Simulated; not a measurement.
# InP monolayer: modes against uniaxial strain along the armchair direction, normal to a, with the width clamped, part 2 of 2

Aim: how do the optical modes of InP monolayer shift and split under this strain?

DFT PBE, scalar-relativistic, plane waves, PAW; PAW set soft_1.

So far, highest optical mode at the zone centre (no LO-TO term) (cm⁻¹): step 4 (modes at rest) 333.

## 6. Zone-centre modes of the member: uniaxial strain of +5 % along the armchair direction, normal to a, with the width clamped (continued)

Without the LO-TO term. Patterns of degenerate modes are one choice out of their space. The modes at Γ (shares of kinetic energy by element, %):

| mode | frequency (cm⁻¹) | symmetry | In % | P % |
| --- | --- | --- | --- | --- |
| 1 | 0.0 | acoustic | 79 | 21 |
| 2 | 0.0 | acoustic | 79 | 21 |
| 3 | 0.0 | acoustic | 79 | 21 |
| 4 | 115.7 | A' | 21 | 79 |
| 5 | 300.2 | A' | 21 | 79 |
| 6 | 308.3 | A'' | 21 | 79 |

The lowest optical mode is real, 116 cm⁻¹, and the highest lies at 308.3 cm⁻¹.

For the highest optical mode at the zone centre (no LO-TO term), step 4 gave 333 cm⁻¹; this run, with strain 5 %, gives 308 cm⁻¹ (-8 %).

## 7. Relaxation of a member: uniaxial strain of -3 % along the armchair direction, normal to a, with the width clamped

The cell takes a uniaxial strain of -3 % along the armchair direction, normal to a, with the width clamped. The cell is held, and the atoms relax in it.

Input file input.yaml:

```yaml
crystal:
  lattice:
    - [4.2224802749, 0.0, 0.0]
    - [-2.1112401374, 3.5470719296, 0.0]
    - [0.0, 0.0, 24.8]
  atoms:
    - { symbol: In, position: [0.3319775903, 0.6639551807, 0.4138851926] }
    - { symbol: P, position: [0.6680224097, 0.3360448193, 0.3925664203] }
  periodic: [true, true, false]
kpoints:
  mp_grid: { grid: [9, 9, 1] }
hamiltonian:
  xc: pbe
  pseudopotentials: { kind: paw, paw: { folder: soft_1 } }
scf:
  occupations: { method: gaussian, width: 0.02 }
output:
  forces: true
  stress: true
  eigenvalues: true
relax:
  adjacent_minimum: "off"
  f_tol: 0.001
  max_steps: 60
```

Launch:

```sh
dft run input.yaml --threads 4 --pin off --max-ram 16384MiB --backend cpu --events-out ev --progress --plain --runs-dir out
```

Wall time 13 s (4 threads of Arm Neoverse V2, shared host); peak memory 0.64 GiB; 51 s of CPU time.

The steps of the relaxation:

| step | energy less that of the first step (eV) | largest force component (eV/Å) |
| --- | --- | --- |
| 1 | 0.0000 | 0.1197 |
| 2 | -0.0009 | 0.0153 |
| 3 | -0.0010 | 0.0015 |
| 4 | -0.0010 | 0.0000 |

Forces are held to the 2 operations that the run works with; a distortion that breaks them can't arise in this run.

The atoms that moved most (Å):

| atom | dx | dy | dz | length |
| --- | --- | --- | --- | --- |
| In1 | 0.000 | -0.005 | 0.010 | 0.012 |
| P2 | 0.000 | 0.005 | -0.010 | 0.012 |

The relaxed structure:

```xyz
2
Lattice="4.2225 0.0000 0.0000 -2.1112 3.5471 0.0000 0.0000 0.0000 24.8000" Properties=species:S:1:pos:R:3
In    0.0000    2.3498   10.2746
P     2.1112    1.1973    9.7254
```

This step gave:

* gap on the k-mesh: 1.319 eV
* area per atom: 7.489 Å²

The largest force component left is 0.029 meV/Å.

## 8. Zone-centre modes of the member: uniaxial strain of -3 % along the armchair direction, normal to a, with the width clamped

The zone-centre modes follow for uniaxial strain of -3 % along the armchair direction, normal to a, with the width clamped.

input.yaml, the sections that differ from step 7:

```yaml
crystal:
  lattice:
    - [4.2224802749, 0.0, 0.0]
    - [-2.1112401374, 3.5470719296, 0.0]
    - [0.0, 0.0, 24.8]
  atoms:
    - { symbol: In, position: [0.3312304334, 0.6624608668, 0.4142973545] }
    - { symbol: P, position: [0.6687695666, 0.3375391332, 0.3921542584] }
  periodic: [true, true, false]
scf:
  occupations: { method: fixed }
output:
  eigenvalues: true
phonons:
  method: dfpt
# kpoints, hamiltonian: as in step 7
# relax: removed
```

Wall time 20 s (4 threads); peak memory 0.97 GiB; 75 s of CPU time.

This step gave:

| Property | Result |
| --- | --- |
| sum-rule residual before enforcement | 8.56e-5 eV/Å² |
| highest optical mode at the zone centre (no LO-TO term) | 347.2 cm⁻¹ |
| lowest optical zone-centre mode | 143.3 cm⁻¹ |

Without the LO-TO term. Patterns of degenerate modes are one choice out of their space. Modes at Γ, with each element's share of the kinetic energy:

| mode | frequency (cm⁻¹) | symmetry | In % | P % |
| --- | --- | --- | --- | --- |
| 1 | 0.0 | acoustic | 79 | 21 |
| 2 | 0.0 | acoustic | 79 | 21 |
| 3 | 0.0 | acoustic | 79 | 21 |
| 4 | 143.3 | A' | 21 | 79 |
| 5 | 346.6 | A' | 21 | 79 |
| 6 | 347.2 | A'' | 21 | 79 |

The lowest optical mode is real, 143 cm⁻¹, and the highest lies at 347.2 cm⁻¹.

Between step 4 and this run (strain -3 %) the value for the highest optical mode at the zone centre (no LO-TO term) moves from 333 cm⁻¹ to 347 cm⁻¹ (+4 %).

## 9. All members side by side

The members are set side by side, also those not shown above.

Energies are extrapolated to zero smearing, and E0 is that at rest; the cell is clamped and the atoms are relaxed. State of the crystal along the series:

| strain (%) | E - E0 (meV/atom) | gap on mesh (eV) |
| --- | --- | --- |
| -3 | 10.29 | 1.319 |
| -2 | 4.558 | 1.272 |
| -1 | 1.134 | 1.155 |
| 0 | 0 | 1.036 |
| 1 | 1.121 | 0.9174 |
| 2 | 4.454 | 0.7994 |
| 3 | 9.942 | 0.6846 |
| 4 | 17.52 | 0.571 |
| 5 | 27.1 | 0.461 |

Optical modes are counted from below at rest and tracked from member to member by their patterns, and modes that stay within 0.3 cm⁻¹ of each other stand once; labels, where given, are those at rest, then, where named, those of the strained cell; the cell is clamped and the atoms are relaxed. Optical modes along the series:

| strain (%) | optical mode 1 A1 to A' (cm⁻¹) | optical mode 2 E to A' single part (cm⁻¹) | optical mode 3 E to A'' single part (cm⁻¹) |
| --- | --- | --- | --- |
| -3 | 143.3 | 346.6 | 347.2 |
| -2 | 138.5 | 342.8 | 342.8 |
| -1 | 134 | 338.4 | 338.2 |
| 0 | 129.9 | 333.5 | 333.5 |
| 1 | 126.1 | 327.9 | 328.6 |
| 2 | 122.7 | 321.8 | 323.6 |
| 3 | 120 | 315.1 | 318.5 |
| 4 | 117.6 | 307.9 | 313.4 |
| 5 | 115.7 | 300.2 | 308.3 |

Value and slope at zero strain of a cubic (a lower polynomial where under five rows exist) through the rows within 2 % of rest. Slopes at rest:

| mode | frequency (cm⁻¹) | shift per percent of strain (cm⁻¹) |
| --- | --- | --- |
| optical mode 1 A1 to A' | 129.9 | -3.98 |
| optical mode 2 E to A' single part | 333.5 | -5.27 |
| optical mode 3 E to A'' single part | 333.5 | -4.81 |

## 10. Summary of results

* members: 9
* highest optical mode at the zone centre (no LO-TO term), at rest: 333.5 cm⁻¹
* optical mode 1 A1 to A', shift per percent: -3.98 cm⁻¹
* optical mode 2 E to A' single part, shift per percent: -5.27 cm⁻¹
* optical mode 3 E to A'' single part, shift per percent: -4.81 cm⁻¹

**Reading.** The strain lowers the symmetry: the level at 333.5 cm⁻¹ splits, into 300.2 and 308.3 cm⁻¹ at +5 %. The fastest shift in the table of slopes is -5.3 cm⁻¹ for each percent (optical mode 2 E to A' single part). The width is clamped, so the contraction across the strain that a free sheet shows is left out. These are harmonic frequencies at zero temperature: anharmonic shifts, linewidths and thermal expansion are left out. The starting cell was built on a prototype and not taken from a measurement. Only the zone centre was solved, so an instability at another wavevector cannot show here. In a sheet the LO-TO splitting vanishes at the zone centre, so no such term is missing here.

[Logs are printed without paths, hosts, clocks, repeated set-up lines and the standing remarks that a program may print on its own settings, such as how far it seeks lower states.]

[Hosts, paths, dates, database ids (printed as entryN), source tags and the programs' standing remarks are cut or masked in the printed files.]
